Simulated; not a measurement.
# TaZnAu in the AlB2 type: electron–phonon coupling and resistivity

Question: is the lattice of TaZnAu in the AlB2 type stable, and if so, what are its coupling constant and resistivity?

Program: an electronic-structure code. Level of theory: DFT PBE, scalar-relativistic, plane waves, PAW; PAW set soft_1. Results are calculated unless marked as measured.

The structure was built from a prototype and need not be the compound's stable phase.

## (1) The structure

The structure is hexagonal, space group P-6m2 (No. 187). The conventional cell has a = 3.809 Å, b = 3.809 Å, c = 3.999 Å, α = 90.00°, β = 90.00°, γ = 120.00°. Nearest to Ta lie 6 Zn at 2.97 Å and 6 Au at 2.97 Å. Nearest to Zn lie 3 Au at 2.20 Å and 6 Ta at 2.97 Å. Nearest to Au lie 3 Zn at 2.20 Å and 6 Ta at 2.97 Å. Farther neighbours are not listed.

## (2) Rough relaxation

Large forces or a large pressure at the start call for a first relaxation with loose thresholds.

The input, input.yaml:

```yaml
crystal:
  lattice:
    - [3.80864, 0.0, 0.0]
    - [-1.90432, 3.29838, 0.0]
    - [0.0, 0.0, 3.99907]
  atoms:
    - { symbol: Ta, position: [0.0, 0.0, 0.0] }
    - { symbol: Zn, position: [0.33333333, 0.66666667, 0.5] }
    - { symbol: Au, position: [0.66666667, 0.33333333, 0.5] }
kpoints:
  mp_grid: { grid: [6, 6, 6] }
hamiltonian:
  xc: pbe
  pseudopotentials: { kind: paw, paw: { folder: soft_1 } }
scf:
  occupations: { method: gaussian, width: 0.1 }
output:
  forces: true
  stress: true
  eigenvalues: true
relax:
  adjacent_minimum: "off"
  f_tol: 0.05
  max_steps: 80
  cell: { stress_tol: 0.5 }
```

On the command line:

```console
$ dft run input.yaml --threads 4 --pin off --max-ram 12288MiB --backend cpu --events-out ev --progress --plain --runs-dir out
```

Numbers of over 12 decimals in the logs are rounded to 6 here.

The log of the run:

```text
The last accepted step is kept in <dir> (removed where the run ends without a failure and the disk answers)
Engine: dft, x86_64-unknown-linux-gnu
Pseudopotentials: kind: paw
Pseudopotential: Ta, paw, valence charge 13, recommended cutoff 420 eV (normal), soft_1/Ta.paw
Pseudopotential: Zn, paw, valence charge 12, recommended cutoff 420 eV (normal), soft_1/Zn.paw
Pseudopotential: Au, paw, valence charge 19, recommended cutoff 420 eV (normal), soft_1/Au.paw
Functional definition: PBE
  parameter kappa = 0.804
  parameter beta = 0.066725
  exchange = pbe_x(kappa = kappa, mu = beta*pi^2/3)
  correlation = pbe_c(beta = beta)
Crystal: 3 atoms, lattice volume = 50.238 Å³
Basis set: ecut = 420 eV, 985 PW (Γ), exchange–correlation on 54×54×54 points (8 copies of the dense FFT grid, shifted against one another)
Bands: 27, of which v1, the nominal top of the filled ones, is band 22 counted from 1 (21 counted from 0)
Symmetry: 12 space group operations
Space group: P-6m2 (ITA 187), of the structure as read, at distance tolerance 3.7e-5 Å
k-points: 28 of 216 (time reversal used)
Non-local potential: Ta, projectors of the file, l = 0: 3, l = 1: 2, l = 2: 2, l = 3: 1
Non-local potential: Zn, projectors of the file, l = 0: 2, l = 1: 2, l = 2: 3, l = 3: 1
Non-local potential: Au, projectors of the file, l = 0: 3, l = 1: 2, l = 2: 2, l = 3: 1
PAW form: soft (Blöchl's): semilocal exchange-correlation on the pseudo side does not see the compensation charge
PAW one-centre angular grid: Ta, 590 points (default); XC on 64 Gauss nodes
PAW one-centre angular grid: Zn, 590 points (default); XC on 64 Gauss nodes
PAW one-centre angular grid: Au, 590 points (default); XC on 64 Gauss nodes
Initial density: superposition of atomic densities (chi_scale 0.1, normalization cell, long waves kept (reshape's long-wave potential 0.00 eV rms))
Initial wavefunctions: pseudopotential atomic-orbital guess
Functional: x = pbe(κ = 0.804, μ = 0.219515), c = pbe(β = 0.066725)
SCF iter   1: F=—  HF=-26408.982010 eV  |F-HF|=—  |Δ(HF+E_count)|=         —  Δρ=2.65e-1  dr2=6.71e1  ethr=3.10e-3  ⟨swp⟩=5.0  Hψ=3148  notcnv=0
preconditioner: auto → Kerker (q_TF=auto, 2.669 Å⁻¹)  [metal: Δε(μ)=0.024 eV  Ē_g=7.570 eV  σ=0.100 eV  W_gap=0.13  n_scr=20 (ndim 8)  ℏωp=27.7 eV  f_vac=0.000  D(μ)=5.28/eV (n_scr^D=70)]
SCF iter   2: F=—  HF=-26403.729145 eV  |F-HF|=—  |Δ(HF+E_count)|=    5.25e0  Δρ=1.38e-1  dr2=1.96e1  ethr=3.10e-3  ⟨swp⟩=2.8  Hψ=1711  notcnv=0  defer=6
SCF iter   3: F=—  HF=-26401.232282 eV  |F-HF|=—  |Δ(HF+E_count)|=    2.50e0  Δρ=4.66e-2  dr2=2.69e0  ethr=3.10e-3  ⟨swp⟩=2.8  Hψ=1498  notcnv=0  defer=8
SCF iter   4: F=—  HF=-26400.828334 eV  |F-HF|=—  |Δ(HF+E_count)|=   4.04e-1  Δρ=2.66e-2  dr2=7.21e-1  ethr=3.10e-3  ⟨swp⟩=2.4  Hψ=1410  notcnv=0  defer=13
SCF iter   5: F=—  HF=-26400.678159 eV  |F-HF|=—  |Δ(HF+E_count)|=   1.50e-1  Δρ=1.08e-2  dr2=2.52e-2  ethr=1.64e-3  ⟨swp⟩=2.2  Hψ=1407  notcnv=0  defer=13
SCF iter   6: F=—  HF=-26400.670101 eV  |F-HF|=—  |Δ(HF+E_count)|=   8.06e-3  Δρ=3.02e-3  dr2=9.73e-3  ethr=5.72e-5  ⟨swp⟩=2.0  Hψ=1393  notcnv=0  defer=13
SCF iter   7: F=—  HF=-26400.668338 eV  |F-HF|=—  |Δ(HF+E_count)|=   1.76e-3  Δρ=6.88e-4  dr2=2.03e-4  ethr=2.21e-5  ⟨swp⟩=2.1  Hψ=990  notcnv=0  defer=13
SCF iter   8: F=—  HF=-26400.668317 eV  |F-HF|=—  |Δ(HF+E_count)|=   2.11e-5  Δρ=1.83e-4  dr2=1.58e-5  ethr=4.62e-7  ⟨swp⟩=2.0  Hψ=1141  notcnv=0  defer=13
SCF iter   9: F=—  HF=-26400.668331 eV  |F-HF|=—  |Δ(HF+E_count)|=   1.44e-5  Δρ=4.37e-5  dr2=1.27e-6  ethr=3.59e-8  ⟨swp⟩=2.0  Hψ=1125  notcnv=0  defer=13
SCF iter  10: F=—  HF=-26400.668331 eV  |F-HF|=—  |Δ(HF+E_count)|=   2.31e-7  Δρ=1.59e-5  dr2=1.84e-7  ethr=2.88e-9  ⟨swp⟩=2.2  Hψ=937  notcnv=0  defer=13
SCF iter  11: F=-26400.668331 eV  HF=-26400.668331 eV  |F-HF|=2.50e-9  |Δ(HF+E_count)|=   3.11e-8  Δρ=3.19e-6  dr2=5.90e-9  ethr=2.27e-10  ⟨swp⟩=6.9  Hψ=3095  notcnv=0
SCF 1 converged in 11 iterations: F = -26400.668331 eV  dr2 = 5.90e-9
  greatest PAW one-centre occupation: 1.000 electrons in one spin orbital (limit 2), on the Au atom at site 2 (counted from 0), in its partial waves of l = 0
relax step   1: F+E_penalty+E_count = -26400.66833094 eV  Δ(F+E_penalty+E_count) = +0.000e0 eV  max|allowed force component| = 3.392e-17 eV/Å  Δτ_max = 0.0000 Å  P = +24.676 GPa  Ω = 50.238 Å³  (11 SCF iters, dr2 threshold 1.00e-7 eV, accepted)
Crystal: 3 atoms, lattice volume = 54.052 Å³
Basis set: ecut = 420 eV, 1057 PW (Γ), exchange–correlation on 54×54×54 points (8 copies of the dense FFT grid, shifted against one another)
Initial density: handed on by an earlier stage of this run
Initial wavefunctions: those handed on with the density
iter 1 solved again at ethr=4.06e-4 eV; its pass at ethr=3.10e-3 eV (dr2=1.79e-1 eV) is discarded
SCF iter   1: F=—  HF=-26401.619814 eV  |F-HF|=—  |Δ(HF+E_count)|=         —  Δρ=1.23e-2  dr2=1.81e-1  ethr=4.06e-4  ⟨swp⟩=1.0  Hψ=4272  notcnv=0
preconditioner: auto → Kerker (q_TF=auto, 2.636 Å⁻¹)  [metal: Δε(μ)=0.033 eV  Ē_g=7.925 eV  σ=0.100 eV  W_gap=0.18  n_scr=20 (ndim 8)  ℏωp=26.7 eV  f_vac=0.000  D(μ)=4.60/eV (n_scr^D=58)]
SCF iter   2: F=—  HF=-26401.587005 eV  |F-HF|=—  |Δ(HF+E_count)|=   3.28e-2  Δρ=5.13e-3  dr2=2.52e-2  ethr=4.06e-4  ⟨swp⟩=2.0  Hψ=952  notcnv=0
SCF iter   3: F=—  HF=-26401.582629 eV  |F-HF|=—  |Δ(HF+E_count)|=   4.38e-3  Δρ=2.38e-3  dr2=3.90e-3  ethr=5.73e-5  ⟨swp⟩=1.9  Hψ=935  notcnv=0
SCF iter   4: F=—  HF=-26401.582094 eV  |F-HF|=—  |Δ(HF+E_count)|=   5.35e-4  Δρ=2.02e-3  dr2=1.29e-3  ethr=8.86e-6  ⟨swp⟩=2.0  Hψ=1314  notcnv=0
SCF iter   5: F=—  HF=-26401.581533 eV  |F-HF|=—  |Δ(HF+E_count)|=   5.61e-4  Δρ=4.37e-4  dr2=1.45e-4  ethr=2.93e-6  ⟨swp⟩=2.0  Hψ=1140  notcnv=0
SCF iter   6: F=—  HF=-26401.581496 eV  |F-HF|=—  |Δ(HF+E_count)|=   3.74e-5  Δρ=1.77e-4  dr2=2.42e-5  ethr=3.29e-7  ⟨swp⟩=2.0  Hψ=1148  notcnv=0
SCF iter   7: F=—  HF=-26401.581490 eV  |F-HF|=—  |Δ(HF+E_count)|=   5.47e-6  Δρ=5.53e-5  dr2=1.42e-6  ethr=5.49e-8  ⟨swp⟩=2.0  Hψ=1123  notcnv=0
SCF iter   8: F=-26401.581490 eV  HF=-26401.581490 eV  |F-HF|=3.43e-8  |Δ(HF+E_count)|=   2.62e-7  Δρ=1.21e-5  dr2=7.95e-8  ethr=6.82e-10  ⟨swp⟩=7.0  Hψ=3287  notcnv=0
SCF 2 converged in 8 iterations: F = -26401.581490 eV  dr2 = 7.95e-8
relax step   2: F+E_penalty+E_count = -26401.58148997 eV  Δ(F+E_penalty+E_count) = -9.132e-1 eV  max|allowed force component| = 1.141e-16 eV/Å  Δτ_max = 0.0000 Å  P = +4.672 GPa  Ω = 54.052 Å³  energy of the carried Pulay correction = -1.844e-3 eV  (8 SCF iters, dr2 threshold 3.00e-7 eV, accepted)
Crystal: 3 atoms, lattice volume = 53.709 Å³
[...]
[... from here on, the SCF cycles and remarks between the steps are left out ...]
relax step   4: F+E_penalty+E_count = -26402.53111949 eV  Δ(F+E_penalty+E_count) = -4.456e-1 eV  max|allowed force component| = 6.476e-17 eV/Å  Δτ_max = 0.0000 Å  P = +0.353 GPa  Ω = 52.616 Å³  energy of the carried Pulay correction = -1.187e-3 eV  (8 SCF iters, dr2 threshold 3.00e-7 eV, accepted)
relax step   5: F+E_penalty+E_count = -26402.91859124 eV  Δ(F+E_penalty+E_count) = -3.875e-1 eV  max|allowed force component| = 2.467e-17 eV/Å  Δτ_max = 0.0000 Å  P = +0.683 GPa  Ω = 51.312 Å³  energy of the carried Pulay correction = -5.662e-4 eV  (8 SCF iters, dr2 threshold 3.00e-7 eV, accepted)
relax step   6: F+E_penalty+E_count = -26403.26659243 eV  Δ(F+E_penalty+E_count) = -3.480e-1 eV  max|allowed force component| = 1.866e-16 eV/Å  Δτ_max = 0.0000 Å  P = +1.561 GPa  Ω = 49.946 Å³  energy of the carried Pulay correction = +1.020e-4 eV  (9 SCF iters, dr2 threshold 3.00e-7 eV, accepted)
relax step   7: F+E_penalty+E_count = -26403.47958406 eV  Δ(F+E_penalty+E_count) = -2.130e-1 eV  max|allowed force component| = 1.156e-16 eV/Å  Δτ_max = 0.0000 Å  P = +3.379 GPa  Ω = 48.655 Å³  energy of the carried Pulay correction = +7.503e-4 eV  (7 SCF iters, dr2 threshold 3.00e-7 eV, accepted)
relax step   8: F+E_penalty+E_count = -26403.50510464 eV  Δ(F+E_penalty+E_count) = -2.552e-2 eV  max|allowed force component| = 5.628e-17 eV/Å  Δτ_max = 0.0000 Å  P = -0.757 GPa  Ω = 49.579 Å³  energy of the carried Pulay correction = +2.751e-4 eV  (6 SCF iters, dr2 threshold 3.00e-7 eV, accepted)
relax step   9: F+E_penalty+E_count = -26403.50553142 eV  Δ(F+E_penalty+E_count) = -4.268e-4 eV  max|allowed force component| = 2.328e-16 eV/Å  Δτ_max = 0.0000 Å  P = +0.372 GPa  Ω = 49.262 Å³  energy of the carried Pulay correction = +4.358e-4 eV  (6 SCF iters, dr2 threshold 3.00e-7 eV, accepted)
relax step  10: F+E_penalty+E_count = -26403.50570463 eV  Δ(F+E_penalty+E_count) = -1.732e-4 eV  max|allowed force component| = 2.020e-16 eV/Å  Δτ_max = 0.0000 Å  P = -0.007 GPa  Ω = 49.375 Å³  energy of the carried Pulay correction = +3.785e-4 eV  (6 SCF iters, dr2 threshold 3.00e-7 eV, accepted)
relax step  11: F+E_penalty+E_count = -26403.53505995 eV  Δ(F+E_penalty+E_count) = -2.936e-2 eV  max|allowed force component| = 2.020e-16 eV/Å  Δτ_max = 0.0000 Å  P = +1.058 GPa  Ω = 49.375 Å³  stress off target by 1.59e0 GPa  SCF on the basis re-selected at this cell (its energy is not comparable with the rows above)  (6 SCF iters)
relax step  12: F+E_penalty+E_count = -26403.53710735 eV  Δ(F+E_penalty+E_count) = -2.047e-3 eV  max|allowed force component| = 1.079e-16 eV/Å  Δτ_max = 0.0000 Å  P = +0.151 GPa  Ω = 49.630 Å³  energy of the carried Pulay correction = -1.323e-4 eV  (6 SCF iters, dr2 threshold 3.00e-7 eV, accepted)
iter 1 solved again at ethr=3.23e-7 eV; its pass at ethr=3.10e-3 eV (dr2=1.42e-4 eV) is discarded
SCF iter   1: F=—  HF=-26403.537235 eV  |F-HF|=—  |Δ(HF+E_count)|=         —  Δρ=7.60e-5  dr2=1.00e-7  ethr=3.23e-7  ⟨swp⟩=2.9  Hψ=5005  notcnv=0
eigensolver tolerance schedule: the retry pair's looser diagonalisation over-reported the residual by 1415.30 of it (diagonalisation noise at 0.17 of the residual, at the tolerance the schedule requests for it); recorded, not acted on — ethr = c·dr2/N_el stays at c = 1.0e-1
preconditioner: auto → none  [metal: Δε(μ)=0.051 eV  Ē_g=8.322 eV  σ=0.100 eV  W_gap=0.28  n_scr=8 (ndim 8)  ℏωp=27.9 eV  f_vac=0.000  D(μ)=1.75/eV (n_scr^D=8)]
SCF iter   2: F=—  HF=-26403.537247 eV  |F-HF|=—  |Δ(HF+E_count)|=   1.22e-5  Δρ=3.98e-5  dr2=5.81e-8  ethr=2.28e-10  ⟨swp⟩=2.3  Hψ=1329  notcnv=0
SCF iter   3: F=—  HF=-26403.537249 eV  |F-HF|=—  |Δ(HF+E_count)|=   1.84e-6  Δρ=1.15e-5  dr2=3.41e-8  ethr=1.32e-10  ⟨swp⟩=2.1  Hψ=1126  notcnv=0
iter 4 did not close the SCF: its close was put off for the readings that it lacked (scf_convergence_deferred on its scf_iter line)
SCF iter   4: F=-26403.537249 eV  HF=-26403.537249 eV  |F-HF|=1.28e-9  |Δ(HF+E_count)|=   6.73e-9  Δρ=1.10e-6  dr2=1.10e-10  ethr=7.76e-11  ⟨swp⟩=2.0  Hψ=1039  notcnv=0
iter 5 did not close the SCF: its close was put off for the readings that it lacked (scf_convergence_deferred on its scf_iter line)
SCF iter   5: F=-26403.537249 eV  HF=-26403.537249 eV  |F-HF|=1.82e-11  |Δ(HF+E_count)|=   1.30e-9  Δρ=1.84e-7  dr2=2.60e-11  ethr=1.00e-12  ⟨swp⟩=2.1  Hψ=934  notcnv=0
SCF iter   6: F=-26403.537249 eV  HF=-26403.537249 eV  |F-HF|=3.64e-12  |Δ(HF+E_count)|=  7.28e-12  Δρ=4.93e-8  dr2=1.13e-12  ethr=1.00e-12  ⟨swp⟩=1.9  Hψ=1764  notcnv=0
SCF 13 converged in 6 iterations: F = -26403.537249 eV  dr2 = 1.13e-12
relax step  13: F+E_penalty+E_count = -26403.53724866 eV  Δ(F+E_penalty+E_count) = -1.413e-4 eV  max|allowed force component| = 8.018e-17 eV/Å  Δτ_max = 0.0000 Å  P = +0.150 GPa  Ω = 49.630 Å³  stress off target by 2.37e-1 GPa  SCF on the basis re-selected at this cell (its energy is not comparable with the rows above)  (6 SCF iters)
basis re-selected at this cell: Δ(F+E_penalty+E_count) = -1.413e-4 eV, ΔP = -0.001 GPa vs the last step (what re-selecting the basis moved, of the pressure what is left beyond the Pulay correction that the steps carried, after the strain that the cell walked since its last selection, with what the two solves' SCF thresholds leave and, on support functions, any second-order correction that the steps lacked; it is no m [...]
SCF converged after 6 iterations
Free energy (F): -26403.537249 eV
Harris-Foulkes:  -26403.537249 eV  (|F-HF|=3.64e-12)
Internal energy: -26403.528511 eV  (E = F + TS)
E sigma→0 (E₀):  -26403.532880 eV
Entropy (-TS):   -0.008738 eV (-2.913 meV/atom)
Fermi energy:    17.632502 eV
--- Per-component energies (eV) ---
  E_band       = -281.820083
  E_kinetic    = 1115.893766
  E_local      = -4186.135567  (includes V_loc(G=0)·N_el)
  E_nonlocal   = 899.237397
  E_hartree    = 1674.274941
  E_xc         = -616.076027
  E_vxc        = -547.782176  (∫ρ·V_xc dr)
  E_paw        = -19928.966248  (= ΣΔE_a)
  E_vpaw       = -911.584855  (= ΣTr[D̂ρ^β])
  E_aug_tail   = 0.001492  (compensation charges beyond the density's cutoff)
  E_ewald      = -5361.758264
  E_smearing   = -0.008738  (= −TS)
  E_closure    = 0.000000  (closes the sum)
  Σ components = -26403.537249   (vs F -26403.537249, Δ=0.00e0)
--- Forces (eV/Å), atoms counted from 1 ---
  atom   1  Ta    -0.00000000    -0.00000000     0.00000000
  atom   2  Zn     0.00000000    -0.00000000     0.00000000
  atom   3  Au     0.00000000     0.00000000     0.00000000
  max |Σ_I F_I| component: 9.25e-17 eV/Å
--- Stress (GPa, compression-positive) ---
        0.237360      -0.000000       0.000000
        0.000000       0.237360       0.000000
        0.000000       0.000000      -0.024558
  P = ⅓ Tr σ = 0.1501 GPa (1.501 kbar)
--- Band table (eV; the first three rows and the last of 28) ---
  k-point 0: bands = [... 18 lower, 13.4731, 15.5549, 15.5549, 15.7031, 20.1168, 20.6640, 20.6640, 22.4844, ... 1 higher]
  k-point 1: bands = [... 18 lower, 12.8811, 16.4114, 16.4114, 16.6467, 19.3879, 19.3879, 20.3761, 22.7197, ... 1 higher]
  k-point 2: bands = [... 18 lower, 13.0184, 17.3849, 17.7626, 17.7626, 18.4463, 18.4463, 21.3414, 21.5077, ... 1 higher]
  k-point 27: bands = [... 18 lower, 13.7989, 16.0741, 16.2351, 16.5900, 17.7765, 19.8375, 20.6286, 21.5505, ... 1 higher]
--- Relaxed structure (11 steps of the walk, 11 accepted, 2 SCFs on fresh bases) ---
  F+E_penalty+E_count = -26403.53724866 eV   max|allowed force component| = 8.018e-17 eV/Å   (the final SCF, on the basis selected at the relaxed cell)
  cell:  # Å, volume = 49.6295 Å³
    - [4.452161, 0, 0.0]
    - [-2.226081, 3.855685, 0.0]
    - [0.0, 0.0, 2.891130]
  atoms:
    - { symbol: Ta, position: [0, 0, 0.0] }
    - { symbol: Zn, position: [0.333333, 0.666667, 0.500000] }
    - { symbol: Au, position: [0.666667, 0.333333, 0.500000] }
```

It took 22 s on 4 threads of Intel Xeon Platinum 8488C (Sapphire Rapids), shared host; peak memory 0.51 GiB; 80 s of CPU time.

Relaxation path:

```csv
step,energy less that of the first step (eV),largest force component (eV/Å),pressure (GPa),volume (Å³)
1,0.0000,0.0000,24.68,50.24
2,-0.9132,0.0000,4.67,54.05
3,-1.4172,0.0000,1.16,53.71
4,-1.8628,0.0000,0.35,52.62
5,-2.2503,0.0000,0.68,51.31
6,-2.5983,0.0000,1.56,49.95
7,-2.8113,0.0000,3.38,48.66
8,-2.8368,0.0000,-0.76,49.58
9,-2.8372,0.0000,0.37,49.26
10,-2.8374,0.0000,-0.01,49.38
11*,-2.8667,0.0000,1.06,49.38
12,-2.8688,0.0000,0.15,49.63
13*,-2.8689,0.0000,0.15,49.63
```

Relaxation steps marked * repeat the geometry before them on a plane-wave basis chosen anew for their cell, so energy and pressure can jump there.

Forces are held to the 12 operations that the run works with; a distortion that breaks them can't arise in this run.

```csv
cell as run,before,after,change
a (Å),3.809,4.452,+16.9 %
b (Å),3.809,4.452,+16.9 %
c (Å),3.999,2.891,-27.7 %
volume (Å³/atom),16.75,16.54,-1.2 %
```

The relaxed structure:

```cif
data_structure
_symmetry_space_group_name_H-M 'P 1'
_symmetry_Int_Tables_number 1
_cell_length_a 4.4522
_cell_length_b 4.4522
_cell_length_c 2.8911
_cell_angle_alpha 90.000
_cell_angle_beta 90.000
_cell_angle_gamma 120.000
_cell_volume 49.63
loop_
_atom_site_label
_atom_site_type_symbol
_atom_site_fract_x
_atom_site_fract_y
_atom_site_fract_z
_atom_site_occupancy
Ta1 Ta 0.00000 0.00000 0.00000 1
Zn2 Zn 0.33333 0.66667 0.50000 1
Au3 Au 0.66667 0.33333 0.50000 1
```

This step gave:

* pressure: 0.1501 GPa
* volume per atom: 16.54 Å³/atom
* metallic on mesh: yes
* gap on the k-mesh: 0 eV

The largest force is now zero by symmetry and the largest stress component 0.24 GPa.

## (3) Relaxing cell and atoms

Lattice constant and positions set the bands and the force constants, so the cell is relaxed first.

input.yaml, the sections that differ from step 2:

```yaml
crystal:
  lattice:
    - [4.4521614979, 0.0, 0.0]
    - [-2.2260807489, 3.8556849589, 0.0]
    - [0.0, 0.0, 2.8911302662]
  atoms:
    - { symbol: Ta, position: [0.0, 0.0, 0.0] }
    - { symbol: Zn, position: [0.3333333333, 0.6666666667, 0.5] }
    - { symbol: Au, position: [0.6666666667, 0.3333333333, 0.5] }
kpoints:
  mp_grid: { grid: [9, 9, 10] }
relax:
  adjacent_minimum: "off"
  f_tol: 0.005
  max_steps: 80
  cell: { stress_tol: 0.05 }
# hamiltonian, scf, output: as in step 2
```

The log of the run:

```text
[the first part of the log is left out]
  E_vxc        = -547.643653  (∫ρ·V_xc dr)
  E_paw        = -19929.026166  (= ΣΔE_a)
  E_vpaw       = -911.677455  (= ΣTr[D̂ρ^β])
  E_aug_tail   = 0.001490  (compensation charges beyond the density's cutoff)
  E_ewald      = -5358.073634
  E_smearing   = -0.009873  (= −TS)
  E_closure    = -0.000000  (closes the sum)
  Σ components = -26403.498883   (vs F -26403.498883, Δ=0.00e0)
[...]
--- Stress (GPa, compression-positive) ---
       -0.003811       0.000000       0.000000
        0.000000      -0.003811       0.000000
        0.000000       0.000000       0.002840
  P = ⅓ Tr σ = -0.0016 GPa (-0.016 kbar)
--- Band table (eV; the first three rows and the last of 72) ---
[...]
--- Relaxed structure (4 steps of the walk, 4 accepted, 1 SCFs on fresh bases) ---
[...]
cell:  # Å, volume = 49.7392 Å³
    - [4.459181, -2.8912982643511422e-11, 0.0]
    - [-2.229591, 3.861764, 0.0]
    - [0.0, 0.0, 2.888406]
  atoms:
    - { symbol: Ta, position: [0, 0, 0.0] }
    - { symbol: Zn, position: [0.333333, 0.666667, 0.500000] }
    - { symbol: Au, position: [0.666667, 0.333333, 0.500000] }
```

The job ended after 16 s (4 threads; peak memory 0.58 GiB; 59 s of CPU time).

The steps of the relaxation:

```csv
step,energy less that of the first step (eV),largest force component (eV/Å),pressure (GPa),volume (Å³)
1,0.0000,0.0000,0.38,49.63
2,0.0000,0.0000,-0.40,49.86
3,-0.0002,0.0000,0.03,49.73
4,-0.0002,0.0000,0.00,49.74
5,-0.0003,0.0000,0.00,49.74
```

The log counts 1 steps on a newly chosen plane-wave basis, not all of them marked here; energy and pressure can jump at such steps.

```csv
"conventional cell, symmetrised",before,after,change
a (Å),4.452,4.459,+0.2 %
b (Å),4.452,4.459,+0.2 %
c (Å),2.891,2.888,-0.1 %
volume (Å³/atom),16.54,16.58,+0.2 %
```

The relaxed structure:

```cif
data_structure
_symmetry_space_group_name_H-M 'P 1'
_symmetry_Int_Tables_number 1
_cell_length_a 4.4592
_cell_length_b 4.4592
_cell_length_c 2.8884
_cell_angle_alpha 90.000
_cell_angle_beta 90.000
_cell_angle_gamma 120.000
_cell_volume 49.74
loop_
_atom_site_label
_atom_site_type_symbol
_atom_site_fract_x
_atom_site_fract_y
_atom_site_fract_z
_atom_site_occupancy
Ta1 Ta 0.00000 0.00000 0.00000 1
Zn2 Zn 0.33333 0.66667 0.50000 1
Au3 Au 0.66667 0.33333 0.50000 1
```

This step gave:

| Item | Value |
| --- | --- |
| pressure | -0.001594 GPa |
| volume per atom | 16.58 Å³/atom |

The largest force is now zero by symmetry and the largest stress component 0.0038 GPa.

(Continued in part 2 of 4.)

[Logs are printed without paths, hosts, clocks, repeated set-up lines and the standing remarks that a program may print on its own settings, such as how far it seeks lower states.]

[Hosts, paths, dates, database ids (printed as entryN), source tags and the programs' standing remarks are cut or masked in the printed files.]
